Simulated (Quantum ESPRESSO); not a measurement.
# V (Im-3m): phonons by linear response, part 2 of 3

How does V (Im-3m) vibrate, and is this structure a minimum?

Quantum ESPRESSO 7.5; DFT PBE, scalar-relativistic, plane waves, PseudoDojo norm-conserving pseudopotentials.

So far. Step 2 (A first look): No gap opens on this mesh, so smearing is kept; the start stands at -6.1 GPa. Step 4 (Self-consistent run for the response): The cell stands at -0.01 GPa, close enough for phonons. The relaxed cell has a = 2.998 Å (conventional setting).

### 7. Phonons on a q mesh

Linear response treats each wavevector in the unit cell, with no supercell; the 4×4×4 mesh fixes the range of the force constants to be had. The change of the potential is kept for the electron-phonon matrix elements.

Input file ph.in:

```
phonons
&INPUTPH
  prefix          = 'x'
  outdir          = './tmp'
  fildyn          = 'x.dyn'
  tr2_ph          = 1.0d-18
  alpha_mix(1)    = 0.4
  nmix_ph         = 8
  ldisp           = .true.
  nq1             = 4
  nq2             = 4
  nq3             = 4
  electron_phonon = 'interpolated'
  fildvscf        = 'dvscf'
  el_ph_sigma     = 0.005
  el_ph_nsigma    = 10
/
```

Run with:

```
> OMP_NUM_THREADS=1 mpirun -n 4 ph.x -nk 4 -in ph.in > ph.out
```

The log of the run:

```text
[banners, grids, parts of the stress and lines that vanish by symmetry left out]
[banner, memory and clock lines left out]
Program PHONON v.7.5

     ./tmp/x.save/

     IMPORTANT: XC functional enforced from input :
     Exchange-correlation= PBE
                           (   1   4   3   4   0   0   0)
     Any further DFT definition will be discarded
     Please, verify this is what you really want

     G-vector sticks info

     Reading collected, re-writing distributed wavefunctions in ./tmp/

     Dynamical matrices for ( 4, 4, 4)  uniform grid of q-points
     (   8 q-points):
       N         xq(1)         xq(2)         xq(3)
       1   0.000000000   0.000000000   0.000000000
       2   0.216506351   0.216506351   0.000000000
[...]
Number and degeneracy of irreps per q-point
       N         xq(1)         xq(2)         xq(3)   N irreps
       1   0.000000000   0.000000000   0.000000000       1
        3
       2   0.216506351   0.216506351   0.000000000       3
     No degeneracy
[...]
No degeneracy
[...]
No degeneracy
[...]
3
[...]
1   2
       7  -0.866025404  -0.216506351  -0.216506351       3
     No degeneracy
       8  -0.866025404  -0.866025404  -0.866025404       1
        3

     Saving dvscf to file. Distribute only q points, not irreducible representations.

     Calculation of q =    0.0000000   0.0000000   0.0000000

     phonons

     bravais-lattice index     =            0
     lattice parameter (alat)  =       4.9058  a.u.
     unit-cell volume          =      90.8876 (a.u.)^3
     number of atoms/cell      =            1
     number of atomic types    =            1
     kinetic-energy cut-off    =      84.0000  Ry
     charge density cut-off    =     336.0000  Ry
     convergence threshold     =      1.0E-18
     beta                      =       0.4000
     number of iterations used =            8
     Exchange-correlation= PBE
                           (   1   4   3   4   0   0   0)

     celldm(1)=    4.90579  celldm(2)=    0.00000  celldm(3)=    0.00000
     celldm(4)=    0.00000  celldm(5)=    0.00000  celldm(6)=    0.00000

     crystal axes: (cart. coord. in units of alat)
               a(1) = ( -0.5774  0.5774  0.5774 )
               a(2) = (  0.5774 -0.5774  0.5774 )
               a(3) = (  0.5774  0.5774 -0.5774 )

     reciprocal axes: (cart. coord. in units 2 pi/alat)
               b(1) = ( -0.0000  0.8660  0.8660 )
               b(2) = (  0.8660 -0.0000  0.8660 )
               b(3) = (  0.8660  0.8660  0.0000 )

     Atoms inside the unit cell:

     Cartesian axes

     site n.  atom      mass           positions (alat units)
        1  V      50.9415   tau(    1) = (    0.00000    0.00000    0.00000  )

     Computing dynamical matrix for
                    q = (   0.0000000   0.0000000   0.0000000 )

     49 Sym.Ops. (with q -> -q+G )

     G cutoff =  204.8317  (   9453 G-vectors)     FFT grid: ( 30, 30, 30)

     number of k points=   145  Marzari-Vanderbilt smearing, width (Ry)=  0.0200

     PseudoPot. # 1 for V  read from file:
     ./pseudo/V.upf
     Pseudo is Norm-conserving + core correction, Zval = 13.0

     Mode symmetry, O_h (m-3m)  point group:

     Atomic displacements:
     There are    1 irreducible representations

     Representation     1      3 modes -  To be done

     Alpha used in Ewald sum =   2.8000

     Representation #   1 modes #   1   2   3

     Self-consistent Calculation
      iter #   1   av.it.:   9.8
      thresh= 1.000E-02 alpha_mix =  0.400 |ddv_scf|^2 =  1.051E-05
      iter #   2   av.it.:  13.2
      thresh= 3.242E-04 alpha_mix =  0.400 |ddv_scf|^2 =  9.722E-07
[...]
End of self-consistent calculation

     Convergence has been achieved

     Number of q in the star =    1
     List of q in the star:
[...]
Diagonalizing the dynamical matrix

     q = (    0.000000000   0.000000000   0.000000000 )

 **************************************************************************
     freq (    1) =       0.128534 [THz] =       4.287428 [cm-1]
     freq (    2) =       0.128534 [THz] =       4.287428 [cm-1]
     freq (    3) =       0.128534 [THz] =       4.287428 [cm-1]
 **************************************************************************

     Mode symmetry, O_h (m-3m)  point group:

     freq (   1-   3) =          4.3  [cm-1]   --> T_1u G_15  G_4- I
     Electron-phonon interaction  ...

     [... narrower broadenings left out ...]
     Gaussian Broadening:   0.020 Ry, ngauss=   0
     DOS = 11.821490 states/spin/Ry/Unit Cell at Ef= 16.688589 eV
     lambda(    1)=  0.0000   gamma=    0.01 GHz
     lambda(    2)=  0.0000   gamma=    0.01 GHz
     lambda(    3)=  0.0000   gamma=    0.01 GHz
     [... wider broadenings left out ...]

     Number of q in the star =    1
     List of q in the star:
[...]
Calculation of q =    0.2165064   0.2165064   0.0000000
     [... set-up and bands at k+q left out ...]

     Mode symmetry, C_2v (mm2)  point group:

     Atomic displacements:
     There are    3 irreducible representations

     Representation     1      1 modes -  To be done

[...]
Message from routine init_vloc:
     Interpolation table for Vloc re-allocated

     Alpha used in Ewald sum =   2.8000

     Representation #   1 mode #   1

     Self-consistent Calculation

[...]
[... iterations left out ...]
[...]
End of self-consistent calculation

     Convergence has been achieved

     Representation #   2 mode #   2

[...]
[... iterations left out ...]
[...]
Convergence has been achieved

[...]
Convergence has been achieved

[...]
Diagonalizing the dynamical matrix

     q = (    0.216506351   0.216506351   0.000000000 )

[...]
freq (    1) =       3.027104 [THz] =     100.973337 [cm-1]
     freq (    2) =       3.410952 [THz] =     113.777113 [cm-1]
     freq (    3) =       5.148073 [THz] =     171.721239 [cm-1]
[...]
Mode symmetry, C_2v (mm2)  point group:

     freq (   1-   1) =        101.0  [cm-1]   --> B_2  D_4  S_4
     freq (   2-   2) =        113.8  [cm-1]   --> B_1  D_3  S_3
     freq (   3-   3) =        171.7  [cm-1]   --> A_1  D_1  S_1
     Electron-phonon interaction  ...

     [... narrower broadenings left out ...]
     Gaussian Broadening:   0.020 Ry, ngauss=   0
     DOS = 11.821490 states/spin/Ry/Unit Cell at Ef= 16.688589 eV
     lambda(    1)=  0.4384   gamma=   45.35 GHz
     lambda(    2)=  0.3772   gamma=   49.54 GHz
     lambda(    3)=  0.4335   gamma=  129.71 GHz
     [... wider broadenings left out ...]

[...]
[... set-up and bands at k+q left out ...]

     Mode symmetry, D_2h (mmm)  point group:

[...]
Convergence has been achieved

[...]
Convergence has been achieved

[...]
Convergence has been achieved

[...]
q = (   -0.433012702  -0.433012702   0.000000000 )

[...]
freq (    1) =       4.980954 [THz] =     166.146753 [cm-1]
     freq (    2) =       5.604727 [THz] =     186.953565 [cm-1]
     freq (    3) =       6.835561 [THz] =     228.009786 [cm-1]
[...]
Mode symmetry, D_2h (mmm)  point group:

     freq (   1-   1) =        166.1  [cm-1]   --> B_2u
     freq (   2-   2) =        187.0  [cm-1]   --> B_3u
     freq (   3-   3) =        228.0  [cm-1]   --> B_1u
[...]
lambda(    1)=  0.3075   gamma=   86.13 GHz
     lambda(    2)=  1.1117   gamma=  394.23 GHz
     lambda(    3)=  0.1099   gamma=   57.97 GHz
[...]
Mode symmetry, C_s (m)     point group:

[...]
Convergence has been achieved

[...]
Convergence has been achieved

[...]
Convergence has been achieved

[...]
q = (    0.433012702   0.216506351   0.216506351 )

[...]
freq (    1) =       4.239828 [THz] =     141.425429 [cm-1]
     freq (    2) =       4.767465 [THz] =     159.025518 [cm-1]
     freq (    3) =       6.693943 [THz] =     223.285891 [cm-1]
[...]
Mode symmetry, C_s (m)     point group:

     freq (   1-   1) =        141.4  [cm-1]   --> A''
     freq (   2-   2) =        159.0  [cm-1]   --> A'
     freq (   3-   3) =        223.3  [cm-1]   --> A'
[...]
lambda(    1)=  0.6764   gamma=  137.26 GHz
     lambda(    2)=  0.3849   gamma=   98.75 GHz
     lambda(    3)=  0.2881   gamma=  145.72 GHz
[...]
Mode symmetry, T_d (-43m)  point group:

[...]
Representation #   1 modes #   1   2   3

[...]
Convergence has been achieved

[...]
q = (    0.433012702   0.433012702   0.433012702 )

[...]
freq (    1) =       5.683833 [THz] =     189.592263 [cm-1]
     freq (    2) =       5.683833 [THz] =     189.592263 [cm-1]
     freq (    3) =       5.683833 [THz] =     189.592263 [cm-1]
[...]
Mode symmetry, T_d (-43m)  point group:

     freq (   1-   3) =        189.6  [cm-1]   --> T_2  G_15 P_4
[...]
lambda(    1)=  0.5013   gamma=  182.81 GHz
     lambda(    2)=  0.5019   gamma=  183.05 GHz
     lambda(    3)=  0.5126   gamma=  186.94 GHz
[...]
Mode symmetry, C_4v (4mm)  point group:

[...]
Convergence has been achieved

     Representation #   2 modes #   2   3

[...]
Convergence has been achieved

[...]
q = (    0.000000000   0.000000000   0.433012702 )

[...]
freq (    1) =       4.447248 [THz] =     148.344238 [cm-1]
     freq (    2) =       4.447248 [THz] =     148.344238 [cm-1]
     freq (    3) =       7.216116 [THz] =     240.703729 [cm-1]
[...]
Mode symmetry, C_4v (4mm)  point group:

     freq (   1-   2) =        148.3  [cm-1]   --> E    G_5 D_5
     freq (   3-   3) =        240.7  [cm-1]   --> A_1  G_1 D_1
[...]
lambda(    1)=  0.5547   gamma=  123.85 GHz
     lambda(    2)=  0.5547   gamma=  123.84 GHz
     lambda(    3)=  0.2749   gamma=  161.60 GHz
[...]
Calculation of q =   -0.8660254  -0.2165064  -0.2165064
     [... set-up and bands at k+q left out ...]

     Mode symmetry, C_2v (mm2)  point group:

     Atomic displacements:
     There are    3 irreducible representations

[...]
Representation     3      1 modes -  To be done

     Alpha used in Ewald sum =   2.8000

[...]
Convergence has been achieved

     Representation #   2 mode #   2

[...]
Convergence has been achieved

     Representation #   3 mode #   3

     Self-consistent Calculation

[...]
[... iterations left out ...]
[...]
End of self-consistent calculation

     Convergence has been achieved

[...]
Diagonalizing the dynamical matrix

     q = (   -0.866025404  -0.216506351  -0.216506351 )

[...]
freq (    1) =       5.298239 [THz] =     176.730245 [cm-1]
     freq (    2) =       6.290699 [THz] =     209.835127 [cm-1]
     freq (    3) =       7.279275 [THz] =     242.810483 [cm-1]
[...]
Mode symmetry, C_2v (mm2)  point group:

     freq (   1-   1) =        176.7  [cm-1]   --> A_1  D_1  S_1
     freq (   2-   2) =        209.8  [cm-1]   --> B_2  D_4  S_4
     freq (   3-   3) =        242.8  [cm-1]   --> B_1  D_3  S_3
     Electron-phonon interaction  ...

     [... narrower broadenings left out ...]
     Gaussian Broadening:   0.020 Ry, ngauss=   0
     DOS = 11.821490 states/spin/Ry/Unit Cell at Ef= 16.688589 eV
     lambda(    1)=  0.5708   gamma=  180.89 GHz
     lambda(    2)=  0.4863   gamma=  217.27 GHz
     lambda(    3)=  0.1180   gamma=   70.57 GHz
     [... wider broadenings left out ...]

[...]
Calculation of q =   -0.8660254  -0.8660254  -0.8660254
     [... set-up and bands at k+q left out ...]

     Mode symmetry, O_h (m-3m)  point group:

     Atomic displacements:
     There are    1 irreducible representations

     Representation     1      3 modes -  To be done

     Message from routine init_vloc:
     Interpolation table for Vloc re-allocated

     Alpha used in Ewald sum =   2.8000

     Representation #   1 modes #   1   2   3

     Self-consistent Calculation

      iter #   1   av.it.:  10.4
      thresh= 1.000E-02 alpha_mix =  0.400 |ddv_scf|^2 =  3.740E-05

      [... iterations left out ...]
      iter #   9   av.it.:  14.2
      thresh= 1.237E-09 alpha_mix =  0.400 |ddv_scf|^2 =  9.535E-19

     End of self-consistent calculation

     Convergence has been achieved

     Number of q in the star =    1
     List of q in the star:
          1  -0.866025404  -0.866025404  -0.866025404

     Diagonalizing the dynamical matrix

     q = (   -0.866025404  -0.866025404  -0.866025404 )

 **************************************************************************
     freq (    1) =       7.708480 [THz] =     257.127229 [cm-1]
     freq (    2) =       7.708480 [THz] =     257.127229 [cm-1]
     freq (    3) =       7.708480 [THz] =     257.127229 [cm-1]
 **************************************************************************

     Mode symmetry, O_h (m-3m)  point group:

     freq (   1-   3) =        257.1  [cm-1]   --> T_1u G_15  G_4-
     Electron-phonon interaction  ...

     [... narrower broadenings left out ...]
     Gaussian Broadening:   0.020 Ry, ngauss=   0
     DOS = 11.821490 states/spin/Ry/Unit Cell at Ef= 16.688589 eV
     lambda(    1)=  0.1759   gamma=  118.01 GHz
     lambda(    2)=  0.1706   gamma=  114.44 GHz
     lambda(    3)=  0.1707   gamma=  114.51 GHz
     [... wider broadenings left out ...]

     Number of q in the star =    1
     List of q in the star:
          1  -0.866025404  -0.866025404  -0.866025404


[key lines of the parts left out:]
the Fermi energy is    16.6795 ev
```

Elapsed: 54 min, on 4 MPI ranks of Arm Neoverse V2, shared host; 3.6 h of CPU time.

Read from the output:

- largest acoustic frequency at the zone centre before the sum rule: 4.29 cm⁻¹
- lowest mode on the q mesh (acoustic ones at the zone centre apart): 101.0 cm⁻¹

Frequencies (cm⁻¹) at each irreducible wavevector; negative means imaginary. Frequencies by wavevector:

```
  q (fractions)  star  mode 1  mode 2  mode 3
          0 0 0     1    4.29    4.29    4.29
       0 0 0.25    12     101   113.8   171.7
       0 0 -0.5     6   166.2   186.9     228
    0 0.25 0.25    24   141.4     159   223.3
 0.25 0.25 0.25     2   189.6   189.6   189.6
0.25 0.25 -0.25     6   148.3   148.3   240.7
 0.25 -0.5 -0.5    12   176.7   209.8   242.8
 -0.5 -0.5 -0.5     1   257.1   257.1   257.1
```

Couplings of single modes at a Gaussian broadening of 0.02 Ry, as ph.x prints them; it sets λ to zero for modes under 20 cm⁻¹. Mode couplings:

```
  q (fractions)  mode  frequency (cm⁻¹)       λ  linewidth γ (GHz)
       0 0 0.25     1               101  0.4384              45.35
       0 0 0.25     2             113.8  0.3772              49.54
       0 0 0.25     3             171.7  0.4335              129.7
       0 0 -0.5     1             166.2  0.3075              86.13
       0 0 -0.5     2             186.9   1.112              394.2
       0 0 -0.5     3               228  0.1099              57.97
    0 0.25 0.25     1             141.4  0.6764              137.3
    0 0.25 0.25     2               159  0.3849              98.75
    0 0.25 0.25     3             223.3  0.2881              145.7
 0.25 0.25 0.25     1             189.6  0.5013              182.8
 0.25 0.25 0.25     2             189.6  0.5019              183.1
 0.25 0.25 0.25     3             189.6  0.5126              186.9
0.25 0.25 -0.25     1             148.3  0.5547              123.8
0.25 0.25 -0.25     2             148.3  0.5547              123.8
0.25 0.25 -0.25     3             240.7  0.2749              161.6
 0.25 -0.5 -0.5     1             176.7  0.5708              180.9
 0.25 -0.5 -0.5     2             209.8  0.4863              217.3
 0.25 -0.5 -0.5     3             242.8   0.118              70.57
 -0.5 -0.5 -0.5     1             257.1  0.1759                118
 -0.5 -0.5 -0.5     2             257.1  0.1706              114.4
 -0.5 -0.5 -0.5     3             257.1  0.1707              114.5
```

The acoustic modes at Γ come out as far as 4.3 cm⁻¹ from zero, where they should vanish, a small numerical error.

### 8. Force constants in real space

The dynamical matrices of the mesh are Fourier-transformed to force constants in real space.

Input file q2r.in:

```
&INPUT
  fildyn = 'x.dyn'
  zasr   = 'crystal'
  flfrc  = 'x.fc'
  la2F   = .true.
/
```

Run with:

```
> q2r.x < q2r.in > q2r.out
```

The log of the run:

```text
[banners, grids, parts of the stress and lines that vanish by symmetry left out]
[banner, memory and clock lines left out]
Program Q2R v.7.5

  reading grid info from file x.dyn0

  reading force constants from file x.dyn1
  Dielectric Tensor not found
  nqs=            1
 q=   0.00000000  0.00000000  0.00000000
  reading force constants from file x.dyn2
  nqs=           12
 q=   0.21650635  0.21650635 -0.00000000
[...]
reading force constants from file x.dyn7
  nqs=           12
[...]
q=  -0.21650635  0.21650635  0.86602540
  reading force constants from file x.dyn8
  nqs=            1
 q=  -0.86602540 -0.86602540 -0.86602540

      q-space grid ok, #points =   64

      fft-check success (sum of imaginary terms < 10^-12)

   Preparing gamma for a2F

 Broadening =      0.005
      q-space grid ok, #points =   64

      fft-check success (sum of imaginary terms < 10^-12)

 Broadening =      0.010
[...]
Broadening =      0.045
      q-space grid ok, #points =   64

      fft-check success (sum of imaginary terms < 10^-12)

 Broadening =      0.050
      q-space grid ok, #points =   64

      fft-check success (sum of imaginary terms < 10^-12)
```

Elapsed: 0.46 s, on 1 thread.

[end of part 2 of 3]

[Host names and launcher messages were left out of these logs when they were recorded.]

[Logs are printed without paths, hosts, clocks, repeated set-up lines and the standing remarks that a program may print on its own settings, such as how far it seeks lower states.]

[Hosts, paths, dates, database ids (printed as entryN), source tags and the programs' standing remarks are cut or masked in the printed files.]
